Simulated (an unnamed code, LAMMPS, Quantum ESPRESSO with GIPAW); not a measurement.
# Melt-quench, DFT and GIPAW on a model phosphosilicate glass

Wanted: shifts and quadrupolar couplings for each kind of site, and the spectra that follow. The system is a phosphosilicate glass of 26 atoms, P2Si3Ca2Na4O15. Measured values for like units in real glasses exist for 29Si in Q1 and 29Si in Q2; they stand at the end.

### 1. Making the glass

A glass has no crystal structure to start from, so one is made by melting and cooling.

3 SiO2, 1 P2O5, 2 CaO and 2 Na2O are placed at random in a cube, melted at 2600 K and cooled at 20 K/ps under a pair potential with partial charges, then annealed from 600 K and put through a short minimisation. The parameters are a working set for making starting structures, not a validated force field for this composition.

The input, glass.data:

```
glass

26 atoms
5 atom types

0 7.0674 xlo xhi
0 7.0674 ylo yhi
0 7.0674 zlo zhi

Masses

1 30.974 # P
2 28.085 # Si
3 40.078 # Ca
4 22.990 # Na
5 15.999 # O

Atoms # charge

1 1 3.0000 0.0007 5.9697 4.0605
2 1 3.0000 6.7595 2.2830 5.0293
3 2 2.4000 5.1902 5.5878 0.2892
4 2 2.4000 3.6714 0.4140 3.4945
5 2 2.4000 1.0312 4.4947 4.8005
6 3 1.2000 6.2007 3.5106 1.4249
7 3 1.2000 1.4368 4.3129 1.4586
8 4 0.6000 1.9455 6.5788 0.9018
9 4 0.6000 5.0639 2.1930 5.8860
10 4 0.6000 2.5021 4.6975 2.8422
11 4 0.6000 1.7141 0.6886 6.5653
12 5 -1.2000 3.1196 1.7587 5.4044
13 5 -1.2000 2.4970 4.3437 6.5364
14 5 -1.2000 5.2021 1.2524 1.7793
15 5 -1.2000 3.8078 6.5759 6.0979
16 5 -1.2000 2.6727 2.6333 1.1196
17 5 -1.2000 5.9177 4.0373 6.2395
18 5 -1.2000 3.2739 2.1474 2.9724
19 5 -1.2000 5.2201 6.6919 2.4818
20 5 -1.2000 0.5089 2.8637 2.5931
21 5 -1.2000 6.1454 4.0819 4.4015
22 5 -1.2000 1.9485 2.8704 3.9889
23 5 -1.2000 0.8056 3.2864 0.1777
24 5 -1.2000 4.1518 4.2007 5.3195
25 5 -1.2000 6.1750 0.7675 5.8966
26 5 -1.2000 0.3368 1.4469 0.9248
```

The input, in.glass:

```
units metal
atom_style charge
boundary p p p
read_data glass.data
pair_style hybrid/overlay coul/dsf 0.25 8.0 pedone 5.5
pair_coeff * * coul/dsf
pair_coeff 1 1 pedone 0 1 1 20 # P-P
pair_coeff 1 2 pedone 0 1 1 20 # P-Si
pair_coeff 1 3 pedone 0 1 1 20 # P-Ca
pair_coeff 1 4 pedone 0 1 1 20 # P-Na
pair_coeff 1 5 pedone 0.831326 2.585833 1.80079 1 # P-O
pair_coeff 2 2 pedone 0 1 1 20 # Si-Si
pair_coeff 2 3 pedone 0 1 1 20 # Si-Ca
pair_coeff 2 4 pedone 0 1 1 20 # Si-Na
pair_coeff 2 5 pedone 0.340554 2.0067 2.1 1 # Si-O
pair_coeff 3 3 pedone 0 1 1 20 # Ca-Ca
pair_coeff 3 4 pedone 0 1 1 20 # Ca-Na
pair_coeff 3 5 pedone 0.030211 2.241334 2.923245 5 # Ca-O
pair_coeff 4 4 pedone 0 1 1 20 # Na-Na
pair_coeff 4 5 pedone 0.023363 1.763867 3.006315 5 # Na-O
pair_coeff 5 5 pedone 0.042395 1.379316 3.618701 22 # O-O
neigh_modify every 1 delay 0 check yes one 4000
minimize 1e-6 1e-6 300 3000
reset_timestep 0
timestep 0.001
velocity all create 2600 6532 mom yes rot yes
thermo_style custom step temp pe press vol density
thermo 5000
fix 1 all nvt temp 2600 2600 0.1
run 20000
unfix 1
timestep 0.002
thermo 4791
dump 1 all custom 11500 quench.dump id type xs ys zs
dump_modify 1 sort id
fix 2 all nvt temp 2600 300 0.1
run 57500
unfix 2
undump 1
thermo 2500
fix 3 all npt temp 600 300 0.1 iso 1.0 1.0 1.0
run 15000
unfix 3
fix 4 all box/relax iso 0.0
minimize 1e-10 1e-8 2000 20000
write_dump all custom final.dump id type xs ys zs modify sort id
```

On the command line:

```console
lmp -in in.glass -log none -nocite
```

Numbers of over 12 decimals in the logs are rounded to 6 here.

The log of the run:

```text
LAMMPS
  orthogonal box = (0 0 0) to (7.0674 7.0674 7.0674)
  26 atoms
   Step          Temp          E_pair         E_mol          TotEng         Press
         0   0             -157.58929      0             -157.58929      364567.47
       125   0             -370.30711      0             -370.30711     -20608.062
Loop on 1 procs for 125 steps with 26 atoms
Minimization stats:
  Stopping criterion = linesearch alpha is zero
  Energy initial, next-to-last, final =
     -157.589293339974  -370.307110368514  -370.307110368514
   Step          Temp          PotEng         Press          Volume        Density
         0   2600          -370.30711      4814.4273      353.0035       2.6262785
      5000   2570.7434     -363.43487      14452.256      353.0035       2.6262785
     10000   2970.2063     -363.95968      85549.703      353.0035       2.6262785
     15000   3346.9115     -361.78007      78172.643      353.0035       2.6262785
     20000   2459.2144     -362.54866      27359.873      353.0035       2.6262785
Loop on 1 procs for 20000 steps with 26 atoms
   Step          Temp          PotEng         Press          Volume        Density
     20000   2459.2144     -362.54866      27359.873      353.0035       2.6262785
     23955   2699.7012     -362.03567      51456.982      353.0035       2.6262785
     28746   1882.1968     -366.49091      41336.473      353.0035       2.6262785
     33537   2403.0687     -364.34964      44464.056      353.0035       2.6262785
     38328   2589.8688     -366.18987      36484.034      353.0035       2.6262785
     43119   1691.2554     -367.45957      30043.733      353.0035       2.6262785
     47910   2117.6        -368.35879      23200.205      353.0035       2.6262785
     52701   1450.5025     -368.55844     -5629.0981      353.0035       2.6262785
     57492   1555.6694     -368.58992     -9532.5059      353.0035       2.6262785
     62283   662.57772     -369.86952      37606.629      353.0035       2.6262785
     67074   730.72931     -371.04676     -2684.945       353.0035       2.6262785
     71865   469.43061     -371.41108      11078.086      353.0035       2.6262785
     76656   329.93396     -372.13496      10743.649      353.0035       2.6262785
     77500   351.51489     -371.91668      16508.166      353.0035       2.6262785
Loop on 1 procs for 57500 steps with 26 atoms
   Step          Temp          PotEng         Press          Volume        Density
     77500   351.51489     -371.91668      16508.166      353.0035       2.6262785
     80000   410.23817     -371.74124     -29386.578      360.52118      2.5715147
     82500   484.41942     -371.81356      12019.519      359.50457      2.5787864
     85000   537.58918     -371.24656      34394.905      347.26369      2.6696875
     87500   394.74381     -371.97144     -17218.37       343.30081      2.7005049
     90000   355.60197     -371.99379      12151.549      343.66611      2.6976344
     92500   296.84948     -372.35152     -24420.67       352.03421      2.6335098
Loop on 1 procs for 15000 steps with 26 atoms
WARNING: Energy due to 1 extra global DOFs will be included in minimizer energies
   Step          Temp          PotEng         Press          Volume        Density
     92500   296.84948     -372.35152     -24420.67       352.03421      2.6335098
     92655   296.84948     -373.10282      3210.2847      346.5612       2.675099
Loop on 1 procs for 155 steps with 26 atoms
Minimization stats:
  Stopping criterion = linesearch alpha is zero
  Energy initial, next-to-last, final =
     -372.351516845844  -373.102815124883  -373.102815124883
```

Hardware: 1 thread of Intel Xeon at 2.30GHz, shared host.

### 2. Relaxing the model

NMR parameters follow bond lengths and angles closely, so the start is relaxed by DFT first. Cell and atoms are free.

This step: DFT, PBE, plane waves, PAW, scalar-relativistic, relaxation; PAW set soft_1 (unnamed code).

The input, input.yaml:

```yaml
crystal:
  lattice:
    - [7.0241425019, 0.0, 0.0]
    - [0.0, 7.0241425019, 0.0]
    - [0.0, 0.0, 7.0241425019]
  atoms:
    - { symbol: P, position: [0.736789, 0.123383, 0.45037] }
    - { symbol: P, position: [0.198877, 0.907814, 0.906672] }
    - { symbol: Si, position: [0.135514, 0.194774, 0.582845] }
    - { symbol: Si, position: [0.307776, 0.457479, 0.273717] }
    - { symbol: Si, position: [0.941445, 0.563516, 0.778024] }
    - { symbol: Ca, position: [0.770764, 0.633334, 0.274609] }
    - { symbol: Ca, position: [0.628383, 0.17918, 0.986831] }
    - { symbol: Na, position: [0.506676, 0.464307, 0.708398] }
    - { symbol: Na, position: [0.298666, 0.87338, 0.30645] }
    - { symbol: Na, position: [0.527175, 0.804313, 0.628815] }
    - { symbol: Na, position: [0.00275, 0.308106, 0.091771] }
    - { symbol: O, position: [0.376736, 0.377296, 0.075779] }
    - { symbol: O, position: [0.063807, 0.009722, 0.038049] }
    - { symbol: O, position: [0.057917, 0.373386, 0.702375] }
    - { symbol: O, position: [0.648533, 0.96254, 0.340849] }
    - { symbol: O, position: [0.801838, 0.490983, 0.938664] }
    - { symbol: O, position: [0.822241, 0.664342, 0.621786] }
    - { symbol: O, position: [0.109232, 0.566166, 0.252896] }
    - { symbol: O, position: [0.641575, 0.155442, 0.642037] }
    - { symbol: O, position: [0.106631, 0.719358, 0.846832] }
    - { symbol: O, position: [0.737191, 0.296803, 0.323714] }
    - { symbol: O, position: [0.39761, 0.880932, 0.980306] }
    - { symbol: O, position: [0.2205, 0.033604, 0.725517] }
    - { symbol: O, position: [0.264968, 0.265112, 0.415567] }
    - { symbol: O, position: [0.949295, 0.089845, 0.495194] }
    - { symbol: O, position: [0.43682, 0.589278, 0.400671] }
  symmetry: { detect: false }
kpoints:
  mp_grid: { grid: [2, 2, 2] }
scf:
  occupations: { method: fermi_dirac, width: 0.05 }
hamiltonian:
  xc: pbe
  pseudopotentials: { kind: paw, paw: { folder: soft_1 } }
output:
  forces: true
  stress: true
relax:
  f_tol: 0.04
  max_steps: 100
  escape_saddle: false
  cell: { stress_tol: 0.4, fix: [] }
```

On the command line:

```console
dft run input.yaml --threads 4 --pin off --max-ram 14336MiB --backend cpu --events-out ev --progress --plain --runs-dir out
```

The log of the run:

```text
Engine: dft, aarch64-unknown-linux-gnu
Pseudopotentials: kind: paw
Pseudopotential: P, paw, valence charge 5, recommended cutoff 420 eV (normal), soft_1/P.paw
Pseudopotential: Si, paw, valence charge 4, recommended cutoff 420 eV (normal), soft_1/Si.paw
Pseudopotential: Ca, paw, valence charge 10, recommended cutoff 420 eV (normal), soft_1/Ca.paw
Pseudopotential: Na, paw, valence charge 9, recommended cutoff 420 eV (normal), soft_1/Na.paw
Pseudopotential: O, paw, valence charge 6, recommended cutoff 420 eV (normal), soft_1/O.paw
Functional definition: PBE
  parameter kappa = 0.804
  parameter beta = 0.066725
  exchange = pbe_x(kappa = kappa, mu = beta*pi^2/3)
  correlation = pbe_c(beta = beta)
Crystal: 26 atoms, lattice volume = 346.561 Å³
Basis set: ecut = 420 eV, 6763 PW (Γ), exchange–correlation on 96×96×96 points (8 copies of the dense FFT grid, shifted against one another)
Bands: 110, of which v1, the nominal top of the filled ones, is band 84 counted from 1 (83 counted from 0)
Symmetry: 1 space group operations
k-points: 8
Non-local potential: P, projectors of the file, l = 0: 2, l = 1: 2, l = 2: 1
Non-local potential: Si, projectors of the file, l = 0: 2, l = 1: 2, l = 2: 1
Non-local potential: Ca, projectors of the file, l = 0: 3, l = 1: 2, l = 2: 2
Non-local potential: Na, projectors of the file, l = 0: 3, l = 1: 2, l = 2: 1
Non-local potential: O, projectors of the file, l = 0: 2, l = 1: 2, l = 2: 1
PAW form: soft (Blöchl's): semilocal exchange-correlation on the pseudo side does not see the compensation charge
PAW one-centre angular grid: P, 110 points (default); XC on 64 Gauss nodes
PAW one-centre angular grid: Si, 110 points (default); XC on 64 Gauss nodes
PAW one-centre angular grid: Ca, 110 points (default); XC on 64 Gauss nodes
PAW one-centre angular grid: Na, 110 points (default); XC on 64 Gauss nodes
PAW one-centre angular grid: O, 110 points (default); XC on 64 Gauss nodes
Initial density: superposition of atomic densities (chi_scale 0.1, normalization cell, long waves kept (reshape's long-wave potential 0.43 eV rms))
Initial wavefunctions: pseudopotential atomic-orbital guess
Functional: x = pbe(κ = 0.804, μ = 0.219515), c = pbe(β = 0.066725)
SCF iter   1: F=—  HF=-21551.120213 eV  |F-HF|=—  |Δ(HF+E_count)|=         —  Δρ=9.50e-2  dr2=4.40e1  ethr=3.10e-3  ⟨swp⟩=10.5  Hψ=5228  notcnv=0  defer=60
preconditioner: auto → Resta (q_TF=auto, 2.418 Å⁻¹)  ε∞=3.8  [insulator: Δε(μ)=1.669 eV  Ē_g=12.957 eV  σ=0.050 eV  W_gap=1.00  n_scr=80 (ndim 8)  ℏωp=21.9 eV  f_vac=0.007  D(μ)=0.00/eV (n_scr^D=0)  ε∞_Penn≈3.8]
SCF iter   2: F=—  HF=-21538.439872 eV  |F-HF|=—  |Δ(HF+E_count)|=    1.27e1  Δρ=4.12e-2  dr2=1.03e1  ethr=3.10e-3  ⟨swp⟩=4.0  Hψ=1961  notcnv=0  defer=115
SCF iter   3: F=—  HF=-21535.215800 eV  |F-HF|=—  |Δ(HF+E_count)|=    3.22e0  Δρ=1.56e-2  dr2=1.66e0  ethr=3.10e-3  ⟨swp⟩=3.4  Hψ=1737  notcnv=0  defer=166
SCF iter   4: F=—  HF=-21534.760046 eV  |F-HF|=—  |Δ(HF+E_count)|=   4.56e-1  Δρ=8.51e-3  dr2=2.52e-1  ethr=9.86e-4  ⟨swp⟩=4.1  Hψ=1342  notcnv=0  defer=166
SCF iter   5: F=—  HF=-21534.721396 eV  |F-HF|=—  |Δ(HF+E_count)|=   3.87e-2  Δρ=2.97e-3  dr2=3.22e-2  ethr=1.50e-4  ⟨swp⟩=4.0  Hψ=1524  notcnv=0  defer=164
SCF iter   6: F=—  HF=-21534.727260 eV  |F-HF|=—  |Δ(HF+E_count)|=   5.86e-3  Δρ=1.45e-3  dr2=6.00e-3  ethr=1.92e-5  ⟨swp⟩=2.5  Hψ=1295  notcnv=0  defer=164
SCF iter   7: F=—  HF=-21534.728194 eV  |F-HF|=—  |Δ(HF+E_count)|=   9.33e-4  Δρ=3.91e-4  dr2=4.74e-4  ethr=3.57e-6  ⟨swp⟩=2.5  Hψ=1325  notcnv=0  defer=164
SCF iter   8: F=—  HF=-21534.728525 eV  |F-HF|=—  |Δ(HF+E_count)|=   3.32e-4  Δρ=1.91e-4  dr2=1.08e-4  ethr=2.82e-7  ⟨swp⟩=3.0  Hψ=1273  notcnv=0  defer=164
SCF iter   9: F=—  HF=-21534.728569 eV  |F-HF|=—  |Δ(HF+E_count)|=   4.37e-5  Δρ=7.32e-5  dr2=1.92e-5  ethr=6.42e-8  ⟨swp⟩=2.8  Hψ=1210  notcnv=0  defer=164
[...]
SCF converged after 5 iterations
Free energy (F): -21537.817398 eV
Harris-Foulkes:  -21537.817398 eV  (|F-HF|=1.05e-8)
Internal energy: -21537.817398 eV  (E = F + TS)
E sigma→0 (E₀):  -21537.817398 eV
Fermi energy:    5.494831 eV
--- Per-component energies (eV) ---
  E_band       = -1559.145040
  E_kinetic    = 3814.346277
  E_local      = -14781.153859  (includes V_loc(G=0)·N_el)
  E_nonlocal   = 2202.151339
  E_hartree    = 5294.169927
  E_xc         = -1810.485747
  E_vxc        = -2166.237216  (∫ρ·V_xc dr)
  E_paw        = -8001.492675  (= ΣΔE_a)
  E_vpaw       = -1216.602968  (= ΣTr[D̂ρ^β])
  E_aug_tail   = 0.011908  (compensation charges beyond the density's cutoff)
  E_ewald      = -8255.364566
  E_smearing   = -0.000000  (= −TS)
  E_closure    = 0.000000  (closes the sum)
  Σ components = -21537.817398   (vs F -21537.817398, Δ=0.00e0)
--- Forces (eV/Å), atoms counted from 1 ---
  atom   1  P     -0.00688490     0.01628187    -0.02230222
  atom   2  P      0.00983705    -0.00688555    -0.00198343
  atom   3  Si     0.01030739     0.01197757    -0.00800890
  atom   4  Si     0.01647593    -0.03630781     0.00342242
  atom   5  Si     0.00782248    -0.00718349     0.02342408
  atom   6  Ca     0.00397782    -0.01169089    -0.00707202
  atom   7  Ca    -0.00088958    -0.00182614    -0.00126613
  atom   8  Na     0.00074237     0.00427763     0.00198152
  atom   9  Na     0.00371795     0.00068451     0.00027655
  atom  10  Na     0.00625881     0.00680137    -0.00558673
  atom  11  Na    -0.00677273     0.00372378    -0.00120295
  atom  12  O     -0.00142753     0.00710925     0.00055860
  atom  13  O      0.01953970    -0.03098251    -0.00478261
  atom  14  O      0.00127462    -0.00289096    -0.00215555
[...]
atom  22  O     -0.03385524     0.01255845    -0.02026340
  atom  23  O     -0.00434915    -0.01558525     0.01432443
  atom  24  O     -0.00799425     0.02173616     0.00238180
  atom  25  O      0.00002617     0.00154324    -0.00738085
  atom  26  O     -0.01050668     0.00390084     0.00574489
  max |Σ_I F_I| component: 1.19e-4 eV/Å
--- Stress (GPa, compression-positive) ---
        0.038569       0.042514       0.046041
        0.042510      -0.056039       0.005456
        0.046042       0.005457       0.012642
  P = ⅓ Tr σ = -0.0016 GPa (-0.016 kbar)
--- Relaxed structure (29 steps of the walk, 26 accepted, 2 SCFs on fresh bases) ---
  F+E_penalty+E_count = -21537.81739791 eV   max|allowed force component| = 3.631e-2 eV/Å   (the final SCF, on the basis selected at the relaxed cell)
  cell:  # Å, volume = 372.2456 Å³
    - [7.374216, 0.245279, 0.611027]
    - [0.245279, 7.134515, -0.213581]
    - [0.611027, -0.213581, 7.141779]
  atoms:
    - { symbol: P, position: [0.776241, 0.115894, 0.459770] }
    - { symbol: P, position: [0.123066, 0.915956, 0.864789] }
    - { symbol: Si, position: [0.135724, 0.207475, 0.570923] }
    - { symbol: Si, position: [0.327785, 0.456926, 0.293803] }
    - { symbol: Si, position: [0.894559, 0.571067, 0.792109] }
    - { symbol: Ca, position: [0.791367, 0.605885, 0.330853] }
    - { symbol: Ca, position: [0.694699, 0.232961, 1.014000] }
    - { symbol: Na, position: [0.494010, 0.429058, 0.656013] }
    - { symbol: Na, position: [0.241361, 0.840102, 0.278247] }
    - { symbol: Na, position: [0.523304, 0.859160, 0.664201] }
    - { symbol: Na, position: [0.111384, 0.335947, 0.038648] }
    - { symbol: O, position: [0.410146, 0.353828, 0.084057] }
    - { symbol: O, position: [-0.024122, 0.048639, -0.013488] }
    - { symbol: O, position: [0.041447, 0.378577, 0.718495] }
    - { symbol: O, position: [0.728428, 0.927579, 0.379149] }
    - { symbol: O, position: [0.827243, 0.523523, 1.008583] }
    - { symbol: O, position: [0.741371, 0.606836, 0.663843] }
    - { symbol: O, position: [0.115747, 0.541429, 0.300639] }
    - { symbol: O, position: [0.689443, 0.154806, 0.671531] }
    - { symbol: O, position: [0.036349, 0.748073, 0.768281] }
    - { symbol: O, position: [0.737779, 0.277976, 0.336517] }
    - { symbol: O, position: [0.286015, 0.846878, 0.950760] }
    - { symbol: O, position: [0.215250, 0.030989, 0.686748] }
    - { symbol: O, position: [0.318012, 0.267797, 0.440172] }
    - { symbol: O, position: [1.000428, 0.101123, 0.445759] }
    - { symbol: O, position: [0.452674, 0.605911, 0.384335] }
```

Run time: 2.5 min. Hardware: 4 threads of Arm Neoverse V1, shared host; peak memory 1.2 GiB; 9.5 min of CPU time.

[end of part 1 of 3]

[Banner, clock, file and message-heading lines were taken out of the pw.x and gipaw.x logs.]

[Logs are printed without paths, hosts, clocks, repeated set-up lines and the standing remarks that a program may print on its own settings, such as how far it seeks lower states.]

[Hosts, paths, dates, database ids (printed as entryN), source tags and the programs' standing remarks are cut or masked in the printed files.]

[Where a shifted k mesh is named, it is that of the shielding runs; field gradients and relaxations by the unnamed code can have run on the unshifted mesh.]

[This study's Quantum ESPRESSO runs used a patched development version (8.0dev).]
